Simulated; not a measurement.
## MgI2/MgI2/MgI2 (1T multilayer): band gap by G0W0 on PBEsol

How far does one-shot GW move the PBEsol gap of MgI2/MgI2/MgI2 (1T multilayer)?

Calculated with an electronic-structure code; PBEsol, then G0W0 on it, plane waves, PAW.

## 1. Set-up

The cell holds 9 atoms: 3 Mg and 6 I. Its edges and angles: a = 4.210 Å, b = 4.210 Å, c = 60.000 Å, α = 90.0°, β = 90.0°, γ = 120.0°. It derives from I2Mg1. Regions: layer 1 (MgI2), 3 atoms (1 Mg and 2 I); layer 2 (MgI2), 3 atoms (1 Mg and 2 I); layer 3 (MgI2), 3 atoms (1 Mg and 2 I). Vacuum lies along c.

As a file:

```cif
data_structure
_symmetry_space_group_name_H-M 'P 1'
_symmetry_Int_Tables_number 1
_cell_length_a 4.2100
_cell_length_b 4.2100
_cell_length_c 60.0000
_cell_angle_alpha 90.000
_cell_angle_beta 90.000
_cell_angle_gamma 120.000
_cell_volume 920.97
loop_
_atom_site_label
_atom_site_type_symbol
_atom_site_fract_x
_atom_site_fract_y
_atom_site_fract_z
_atom_site_occupancy
Mg1 Mg 0.00000 0.00000 0.39100 1
I2 I 0.33333 0.66667 0.41883 1
I3 I 0.66667 0.33333 0.36317 1
Mg4 Mg 0.00000 0.00000 0.50000 1
I5 I 0.33333 0.66667 0.52783 1
I6 I 0.66667 0.33333 0.47217 1
Mg7 Mg 0.00000 0.00000 0.60900 1
I8 I 0.33333 0.66667 0.63683 1
I9 I 0.66667 0.33333 0.58117 1
```

The start is a generated structure, not a measured one. At the settings of the band run the largest force is still 0.07 eV/Å. Spin-orbit coupling is left out unless a step names it. The default PAW set here is soft_2. Its files were made with PBE. The Coulomb interaction is cut off across the vacuum.

## 2. Relaxing the structure

Gaps follow bond lengths, so the structure is brought to rest first.

This step: DFT, PBEsol-D3(BJ), plane waves, PAW.

input.yaml

```yaml
crystal:
  lattice:
    - [4.21, 0.0, 0.0]
    - [-2.105, 3.6459669499, 0.0]
    - [0.0, 0.0, 60.0]
  atoms:
    - { symbol: Mg, position: [0.0, 0.0, 0.391] }
    - { symbol: I, position: [0.3333333333, 0.6666666667, 0.4188333333] }
    - { symbol: I, position: [0.6666666667, 0.3333333333, 0.3631666667] }
    - { symbol: Mg, position: [0.0, 0.0, 0.5] }
    - { symbol: I, position: [0.3333333333, 0.6666666667, 0.5278333334] }
    - { symbol: I, position: [0.6666666667, 0.3333333333, 0.4721666666] }
    - { symbol: Mg, position: [0.0, 0.0, 0.609] }
    - { symbol: I, position: [0.3333333333, 0.6666666667, 0.6368333333] }
    - { symbol: I, position: [0.6666666667, 0.3333333333, 0.5811666667] }
  periodic: [true, true, false]
kpoints:
  mp_grid: { grid: [6, 6, 1] }
hamiltonian:
  xc: pbesol
  dispersion: d3bj
scf:
  occupations: { method: fermi_dirac, width: 0.02 }
relax:
  f_tol: 0.01
  max_steps: 100
  cell: {}
```

Started as:

```bash
dft run input.yaml --threads 8 --pin off --max-ram 17510MiB --backend cpu --events-out ev --progress --plain --runs-dir out
```

Numbers of over 12 decimals in the logs are rounded to 6 here.

Log:

```text
Engine: dft, aarch64-unknown-linux-gnu
Pseudopotentials: kind: paw
Pseudopotential: Mg, paw, valence charge 10, recommended cutoff 420 eV (normal), Mg.paw
Pseudopotential: I, paw, valence charge 17, recommended cutoff 420 eV (normal), I.paw
Functional definition: PBEsol
  exchange = pbesol_x
  correlation = pbesol_c
Crystal: 9 atoms, lattice volume = 920.971 Å³
Basis set: ecut = 420 eV, 17835 PW (Γ), exchange–correlation on 60×60×810 points (8 copies of the dense FFT grid, shifted against one another)
Bands: 80, of which v1, the nominal top of the filled ones, is band 66 counted from 1 (65 counted from 0)
Symmetry: 12 space group operations
Space group: P-3m1 (ITA 164), of the structure as read, at distance tolerance 9.7e-5 Å
k-points: 7 of 36
Non-local potential: Mg, projectors of the file, l = 0: 3, l = 1: 2, l = 2: 1
Non-local potential: I, projectors of the file, l = 0: 2, l = 1: 2, l = 2: 2, l = 3: 2
PAW form: soft (Blöchl's): semilocal exchange-correlation on the pseudo side does not see the compensation charge
PAW frozen core: Mg, regenerated for the run's functional, and the local potential with it (the file was generated under x = pbe(κ = 0.804, μ = 0.219515), c = pbe(β = 0.066725))
PAW frozen core: I, regenerated for the run's functional, and the local potential with it (the file was generated under x = pbe(κ = 0.804, μ = 0.219515), c = pbe(β = 0.066725))
PAW one-centre angular grid: Mg, 110 points (default); XC on 64 Gauss nodes
PAW one-centre angular grid: I, 590 points (default); XC on 64 Gauss nodes
Initial density: superposition of atomic densities (neutral atoms: chi_scale 0, normalization atom), corrected by the library's trained network
Initial wavefunctions: pseudopotential atomic-orbital guess
Functional: x = pbesol(κ = 0.804, μ = 0.123457), c = pbesol(β = 0.046)
SCF iter   1: F=—  HF=-50341.651798 eV  |F-HF|=—  |Δ(HF+E_count)|=         —  Δρ=1.25e-3  dr2=2.34e-2  ethr=1.77e-3  ⟨swp⟩=18.6  Hψ=3791  notcnv=0  defer=15
preconditioner: auto → Resta (q_TF=auto, 1.974 Å⁻¹)  ε∞=1.7  [insulator: Δε(μ)=3.404 eV  Ē_g=9.912 eV  σ=0.020 eV  W_gap=1.00  n_scr=150 (ndim 8)  ℏωp=8.5 eV  f_vac=0.666  D(μ)=0.00/eV (n_scr^D=0)  ε∞_Penn≈1.7  vacuum switching on, ρ_ref=7.1e-3 e/Å³]
SCF iter   2: F=—  HF=-50341.642463 eV  |F-HF|=—  |Δ(HF+E_count)|=   9.33e-3  Δρ=6.01e-4  dr2=5.20e-3  ethr=1.77e-5  ⟨swp⟩=4.4  Hψ=1302  notcnv=0  defer=56
SCF iter   3: F=—  HF=-50341.642451 eV  |F-HF|=—  |Δ(HF+E_count)|=   1.26e-5  Δρ=2.94e-4  dr2=1.31e-3  ethr=3.94e-6  ⟨swp⟩=3.1  Hψ=832  notcnv=0  defer=56
SCF iter   4: F=—  HF=-50341.642651 eV  |F-HF|=—  |Δ(HF+E_count)|=   2.00e-4  Δρ=9.80e-5  dr2=8.76e-5  ethr=9.95e-7  ⟨swp⟩=2.9  Hψ=714  notcnv=0  defer=56
SCF iter   5: F=—  HF=-50341.642526 eV  |F-HF|=—  |Δ(HF+E_count)|=   1.25e-4  Δρ=1.92e-5  dr2=7.93e-6  ethr=6.64e-8  ⟨swp⟩=3.3  Hψ=935  notcnv=0  defer=56
SCF iter   6: F=—  HF=-50341.642529 eV  |F-HF|=—  |Δ(HF+E_count)|=   3.46e-6  Δρ=7.07e-6  dr2=3.68e-7  ethr=6.01e-9  ⟨swp⟩=3.6  Hψ=1088  notcnv=0  defer=56
SCF iter   7: F=-50341.642531 eV  HF=-50341.642530 eV  |F-HF|=2.90e-7  |Δ(HF+E_count)|=   1.25e-6  Δρ=2.37e-6  dr2=5.99e-8  ethr=7.58e-11  ⟨swp⟩=6.9  Hψ=2060  notcnv=0
SCF 1 converged in 7 iterations: F = -50341.642531 eV  dr2 = 5.99e-8
  greatest PAW one-centre occupation: 1.000 electrons in one spin orbital (limit 2), on the Mg atom at site 3 (counted from 0), in its partial waves of l = 0
relax step   1: F+E_penalty+E_count = -50341.64253076 eV  Δ(F+E_penalty+E_count) = +0.000e0 eV  max|allowed force component| = 2.493e-1 eV/Å  Δτ_max = 0.0000 Å  P = -4.795 N/m  Ω = 920.971 Å³  fix = [c, alpha, beta]  reactions: c -0.000 N/m  (7 SCF iters, dr2 threshold 1.00e-7 eV, accepted)
[...]
relax step   2: F+E_penalty+E_count = -50341.78863038 eV  Δ(F+E_penalty+E_count) = -1.461e-1 eV  max|allowed force component| = 5.874e-2 eV/Å  Δτ_max = 0.0295 Å  P = -1.339 N/m  Ω = 880.888 Å³  energy of the carried Pulay correction = +1.524e-3 eV  fix = [c, alpha, beta]  reactions: c -0.000 N/m  (6 SCF iters, dr2 threshold 9.00e-7 eV, accepted)
[...]
relax step   3: F+E_penalty+E_count = -50341.77445866 eV  Δ(F+E_penalty+E_count) = +1.417e-2 eV  max|allowed force component| = 2.253e-1 eV/Å  Δτ_max = 0.0916 Å  P = +0.986 N/m  Ω = 841.448 Å³  energy of the carried Pulay correction = +3.091e-3 eV  fix = [c, alpha, beta]  (6 SCF iters, dr2 threshold 6.42e-7 eV, rejected (line search))
[...]
relax step   4: F+E_penalty+E_count = -50341.80727183 eV  Δ(F+E_penalty+E_count) = -1.864e-2 eV  max|allowed force component| = 2.869e-2 eV/Å  Δτ_max = 0.0445 Å  P = -0.195 N/m  Ω = 862.862 Å³  energy of the carried Pulay correction = +2.232e-3 eV  fix = [c, alpha, beta]  reactions: c -0.000 N/m  (11 SCF iters, accepted)
[...]
relax step   5: F+E_penalty+E_count = -50341.80839520 eV  Δ(F+E_penalty+E_count) = -1.123e-3 eV  max|allowed force component| = 7.026e-3 eV/Å  Δτ_max = 0.0206 Å  P = -0.032 N/m  Ω = 859.104 Å³  energy of the carried Pulay correction = +2.381e-3 eV  fix = [c, alpha, beta]  reactions: c -0.000 N/m  (6 SCF iters, dr2 threshold 5.14e-8 eV, accepted)
[...]
relax step   6: F+E_penalty+E_count = -50341.80849413 eV  Δ(F+E_penalty+E_count) = -9.893e-5 eV  max|allowed force component| = 4.240e-3 eV/Å  Δτ_max = 0.0175 Å  P = +0.010 N/m  Ω = 858.382 Å³  energy of the carried Pulay correction = +2.410e-3 eV  fix = [c, alpha, beta]  reactions: c +0.000 N/m  (10 SCF iters, accepted)
[...]
relax step   7: F+E_penalty+E_count = -50341.80595090 eV  Δ(F+E_penalty+E_count) = +2.543e-3 eV  max|allowed force component| = 4.248e-3 eV/Å  Δτ_max = 0.0000 Å  P = +0.010 N/m  Ω = 858.382 Å³  fix = [c, alpha, beta]  reactions: c +0.000 N/m  stress off target by 1.04e-2 N/m on what of the cell is left free  SCF on the basis re-selected at this cell (its energy is not comparable with the rows above)  (7 SCF iters)
basis re-selected at this cell: Δ(F+E_penalty+E_count) = +2.543e-3 eV, ΔP = +0.000 N/m vs the last step (what re-selecting the basis moved, of the pressure what is left beyond the Pulay correction that the steps carried, after the strain that the cell walked since its last selection, with what the two solves' SCF thresholds leave and, on support functions, any second-order correction that the steps lacked; it is no m [...]
SCF converged after 7 iterations
Free energy (F): -50341.805951 eV
Harris-Foulkes:  -50341.805951 eV  (|F-HF|=2.10e-9)
Internal energy: -50341.805951 eV  (E = F + TS)
E sigma→0 (E₀):  -50341.805951 eV
Fermi energy:    -4.485725 eV
--- Per-component energies (eV) ---
  E_band       = -4844.900291
  E_kinetic    = 1367.367452
  E_local      = -957434.719054  (includes V_loc(G=0)·N_el)
  E_nonlocal   = -242.992846
  E_hartree    = 477469.420669
  E_xc         = -850.735997
  E_vxc        = -884.494346  (∫ρ·V_xc dr)
  E_paw        = -29266.600665  (= ΣΔE_a)
  E_vpaw       = -2588.902604  (= ΣTr[D̂ρ^β])
  E_aug_tail   = 0.000057  (compensation charges beyond the density's cutoff)
  E_ewald      = 458616.236761
  E_disp       = -2.431767  (pairwise vdW)
  E_core_change = 2.649439  (= ΣΔE_core)
  E_smearing   = -0.000000  (= −TS)
  E_closure    = -0.000000  (closes the sum)
  Σ components = -50341.805951   (vs F -50341.805951, Δ=0.00e0)
--- Forces (eV/Å), atoms counted from 1 ---
  atom   1  Mg     0.00000000    -0.00000000    -0.00128191
  atom   2  I      0.00000000    -0.00000000     0.00222536
  atom   3  I     -0.00000000     0.00000000     0.00114475
  atom   4  Mg     0.00000000     0.00000000     0.00000000
  atom   5  I      0.00000000    -0.00000000     0.00424790
  atom   6  I     -0.00000000     0.00000000    -0.00424790
  atom   7  Mg    -0.00000000     0.00000000     0.00128191
  atom   8  I      0.00000000    -0.00000000    -0.00114475
  atom   9  I     -0.00000000     0.00000000    -0.00222536
  max |Σ_I F_I| component: 4.63e-18 eV/Å
--- 2D stress c σ (N/m, compression-positive) ---
        0.010426       0.000000       0.000000
        0.000000       0.010426       0.000000
        0.000000       0.000000       0.000000
  P = ½ c Tr σ = 0.0104 N/m
--- Relaxed structure (6 steps of the walk, 5 accepted, 1 SCFs on fresh bases) ---
  F+E_penalty+E_count = -50341.80595090 eV   max|allowed force component| = 4.248e-3 eV/Å   (the final SCF, on the basis selected at the relaxed cell)
  cell:  # Å, volume = 858.3815 Å³
    - [4.064426, 0.0, 0]
    - [-2.032213, 3.519896, 0]
    - [0, 0, 60.0]
  atoms:
    - { symbol: Mg, position: [-1.5898545591960961e-18, 0, 0.390130] }
    - { symbol: I, position: [0.333333, 0.666667, 0.418022] }
    - { symbol: I, position: [0.666667, 0.333333, 0.362146] }
    - { symbol: Mg, position: [0, 0, 0.5] }
    - { symbol: I, position: [0.333333, 0.666667, 0.527828] }
    - { symbol: I, position: [0.666667, 0.333333, 0.472172] }
    - { symbol: Mg, position: [1.589854559196096e-18, 0, 0.609870] }
    - { symbol: I, position: [0.333333, 0.666667, 0.637854] }
    - { symbol: I, position: [0.666667, 0.333333, 0.581978] }
```

It took 29 s on 8 threads of Arm Neoverse V1, shared host; peak memory 2.4 GiB; 3.7 min of CPU time.

Step by step:

```csv
step,energy less that of the first step (eV),largest force component (eV/Å),volume (Å³)
1,0.0000,0.2493,920.97
2,-0.1461,0.0587,880.89
3,-0.1319,0.2253,841.45
4,-0.1647,0.0287,862.86
5,-0.1659,0.0070,859.10
6,-0.1660,0.0042,858.38
7*,-0.1634,0.0042,858.38
```

Relaxation steps marked * repeat the geometry before them on a plane-wave basis chosen anew for their cell, so energy and pressure can jump there. Relaxation step 3 was tried and not accepted.

Forces are held to the 12 operations that the run works with; a distortion that breaks them can't arise in this run.

```csv
cell as run,before,after,change
a (Å),4.210,4.064,-3.5 %
b (Å),4.210,4.064,-3.5 %
```

The atoms that moved most (Å, along periodic axes as changes of fractional coordinates times the final cell, across vacuum about the mean position):

```csv
atom,dx,dy,dz,length
I3,0.000,0.000,-0.061,0.061
I8,0.000,0.000,0.061,0.061
Mg7,0.000,0.000,0.052,0.052
Mg1,0.000,0.000,-0.052,0.052
I9,0.000,0.000,0.049,0.049
I2,0.000,0.000,-0.049,0.049
```

## 3. The PBEsol band structure

The cheap functional maps the bands first; the places of the edges decide which points the dearer methods must see.

This step: DFT, PBEsol, plane waves, PAW.

The cell differs from the one that the last finished run ended in (c 60.000 → 56.300 Å).

input.yaml

```yaml
crystal:
  lattice:
    - [4.0644261213, 0.0, 0.0]
    - [-2.0322130607, 3.5198962729, 0.0]
    - [0.0, 0.0, 56.3]
  atoms:
    - { symbol: Mg, position: [0.0, 0.0, 0.382909223] }
    - { symbol: I, position: [0.3333333333, 0.6666666667, 0.4126344329] }
    - { symbol: I, position: [0.6666666667, 0.3333333333, 0.353086337] }
    - { symbol: Mg, position: [0.0, 0.0, 0.5] }
    - { symbol: I, position: [0.3333333333, 0.6666666667, 0.529656944] }
    - { symbol: I, position: [0.6666666667, 0.3333333333, 0.470343056] }
    - { symbol: Mg, position: [0.0, 0.0, 0.617090777] }
    - { symbol: I, position: [0.3333333333, 0.6666666667, 0.646913663] }
    - { symbol: I, position: [0.6666666667, 0.3333333333, 0.5873655671] }
  periodic: [true, true, false]
kpoints:
  mp_grid: { grid: [6, 6, 1] }
  band_path:
    path:
      - [0, 0, 0]
      - [0.5, 0, 0]
      - [0.3333333333333, 0.3333333333333, 0]
      - [0, 0, 0]
    npoints: 10
hamiltonian:
  xc: pbesol
scf:
  occupations: { method: fermi_dirac, width: 0.02 }
  n_extra_bands: 7
output:
  eigenvalues: true
  forces: true
  stress: true
  write_density: true
  write_potential: true
  elf: true
  volumetric_format: npy
```

Log:

```text
[...]
Crystal: 9 atoms, lattice volume = 805.448 Å³
Basis set: ecut = 420 eV, 15741 PW (Γ), exchange–correlation on 60×60×768 points (8 copies of the dense FFT grid, shifted against one another)
Bands: 73, of which v1, the nominal top of the filled ones, is band 66 counted from 1 (65 counted from 0)
Symmetry: 12 space group operations
[...]
k-points: 7 of 36
[...]
SCF iter   1: F=—  HF=-50339.383923 eV  |F-HF|=—  |Δ(HF+E_count)|=         —  Δρ=1.38e-3  dr2=2.35e-2  ethr=1.77e-3  ⟨swp⟩=20.4  Hψ=3480  notcnv=0
[...]
SCF iter   7: F=-50339.374189 eV  HF=-50339.374189 eV  |F-HF|=5.03e-8  |Δ(HF+E_count)|=   1.93e-6  Δρ=2.05e-6  dr2=6.03e-8  ethr=7.58e-11  ⟨swp⟩=27.4  Hψ=5010  notcnv=0
SCF 1 converged in 7 iterations: F = -50339.374189 eV  dr2 = 6.03e-8
[...]
NSCF: frozen V_eff on 31 k-points
SCF converged after 7 iterations
Free energy (F): -50339.374189 eV
[...]
Internal energy: -50339.374189 eV  (E = F + TS)
E sigma→0 (E₀):  -50339.374189 eV
Fermi energy:    -4.485611 eV
[...]
--- Forces (eV/Å), atoms counted from 1 ---
  atom   1  Mg    -0.00000000     0.00000000    -0.04020422
  atom   2  I      0.00000000    -0.00000000    -0.02957554
  atom   3  I     -0.00000000     0.00000000    -0.06912425
  atom   4  Mg     0.00000000    -0.00000000     0.00000000
  atom   5  I      0.00000000    -0.00000000    -0.00378694
  atom   6  I     -0.00000000     0.00000000     0.00378694
  atom   7  Mg     0.00000000    -0.00000000     0.04020422
  atom   8  I      0.00000000    -0.00000000     0.06912425
  atom   9  I      0.00000000     0.00000000     0.02957554
  max |Σ_I F_I| component: 2.08e-17 eV/Å
--- 2D stress c σ (N/m, compression-positive) ---
        2.719619      -0.000000       0.000000
        0.000000       2.719619       0.000000
        0.000000       0.000000       0.000000
  P = ½ c Tr σ = 2.7196 N/m
--- Band table (eV; the first three rows and the last of 7) ---
  k-point 0: bands = [... 62 lower, -6.2770, -6.2770, -6.2408, -6.2408, -2.3161, -1.9651 (-1.9651°), -1.5358 (-1.5358°), -1.4882 (-1.4882°), ... 3 higher]
  k-point 1: bands = [... 62 lower, -6.5004, -6.3879, -6.3838, -6.3181, -1.5397 (-1.5397°), -1.4364 (-1.4364°), -1.3107 (-1.3107°), -0.8469 (-0.8469°), ... 3 higher]
  k-point 2: bands = [... 62 lower, -6.8232, -6.7698, -6.6749, -6.5718, -2.4067, -2.1989, -2.0738, -1.2436, ... 3 higher]
  k-point 6: bands = [... 62 lower, -7.2164, -7.2164, -6.8867, -6.8867, -2.3826, -1.9465, -1.4455, -0.5035, ... 3 higher]
  ° read free of the cell's end (the report's vacuum.weakly_bound_levels)
```

It took 13 s on 8 threads; peak memory 2.8 GiB; 98 s of CPU time.

This step gave:

```yaml
filled_bands: 66
gap: 3.522 eV
valence_top_at: Γ
conduction_bottom_at: k = (0.450, 0.000, 0.000)
least_direct_gap: 3.925 eV
cell_height: 56.3 Å
thickness_between_outer_atoms: 16.54 Å
ionisation_potential_top_face: 6.241 eV
electron_affinity_top_face: 2.719 eV
```

The gap is indirect, with the least direct gap 0.40 eV higher.

Electronic bands along the path, in eV, zero at the top of the highest nominally filled band:

```csv
point,band 63,band 64,band 65,band 66,band 67,band 68,band 69,band 70
Γ,-0.04,-0.04,0.00,0.00,3.92,4.28,4.71,4.75
halfway,-0.42,-0.29,-0.29,-0.20,4.28,4.51,4.67,5.32
M,-0.86,-0.74,-0.58,-0.46,3.52,3.53,3.63,4.89
halfway,-0.95,-0.90,-0.68,-0.63,4.00,4.11,4.23,5.58
K,-0.98,-0.98,-0.65,-0.65,3.86,4.29,4.80,5.74
halfway,-0.72,-0.64,-0.42,-0.31,4.75,4.83,4.86,5.84
Γ,-0.04,-0.04,0.00,0.00,3.92,4.28,4.71,4.75
```

Electrostatic potential energy in the ca plane at fractional y = 0.000, with atoms of Mg within 0.2 Å of it. With pseudopotentials it is smooth inside the atoms' cores, unlike the true potential.

Ten even steps from '0' (-39 eV) to '9' (0 eV), each cell a mean:
```
99999999999999999999986100168999999999987200
99999999999999999999987522578999999999987632
99999999999999999999998777788999999999998877
99999999999999999998888888888889999998888888
99999999999999999988788999988788999988788999
99999999999999999987788999988778999988778999
99999999999999999998888999988889999998888999
99999999999999999999888888888899999999888888
99999999999999999999988655688999999999998755
99999999999999999999987300378999999999987400
99999999999999999999986000068999999999986100
```
Columns run along c (16.0 Å, from fractional 0.23 to 0.51 of the cell; values clipped at the 3rd and 97th percentile), rows up along a (4.1 Å). Atoms in or near the plane, at fractional coordinates: Mg at (0.38, 0.00), Mg at (0.50, 0.00).

ELF in the ca plane at fractional y = 0.000, with atoms of Mg within 0.2 Å of it. It is the smooth field of the valence electrons, not physical close to the nuclei.

Values, 6 rows by 16 columns, each cell a mean:
```
0.00 0.00 0.00 0.00 0.00 0.01 0.06 0.16 0.19 0.24 0.16 0.07 0.01 0.09 0.14 0.29
0.00 0.00 0.00 0.00 0.00 0.09 0.41 0.60 0.30 0.21 0.60 0.40 0.07 0.48 0.57 0.14
0.00 0.00 0.00 0.00 0.02 0.26 0.69 0.72 0.46 0.35 0.71 0.63 0.15 0.70 0.70 0.25
0.00 0.00 0.00 0.00 0.01 0.22 0.65 0.72 0.46 0.35 0.72 0.60 0.14 0.68 0.70 0.25
0.00 0.00 0.00 0.00 0.00 0.05 0.27 0.48 0.21 0.16 0.47 0.28 0.05 0.35 0.44 0.12
0.00 0.00 0.00 0.00 0.00 0.00 0.03 0.10 0.22 0.27 0.09 0.04 0.01 0.05 0.09 0.32
```
Columns run along c (16.0 Å, from fractional 0.23 to 0.51 of the cell), rows up along a (4.1 Å). Atoms in or near the plane, at fractional coordinates: Mg at (0.38, 0.00), Mg at (0.50, 0.00).

(Part 1 of 2 ends here.)

[Paths, hosts, dates, memory and timing lines, banners, echoed tables and standing remarks are left out of the program output.]

[Logs are printed without paths, hosts, clocks, repeated set-up lines and the standing remarks that a program may print on its own settings, such as how far it seeks lower states.]

[Runs of the session that timed out or met a known fault of the program may be left out.]

[Cells called generated may have been cut or substituted from an entry of the Crystallography Open Database or the Materials Project.]

[Hosts, paths, dates, database ids (printed as entryN), source tags and the programs' standing remarks are cut or masked in the printed files.]
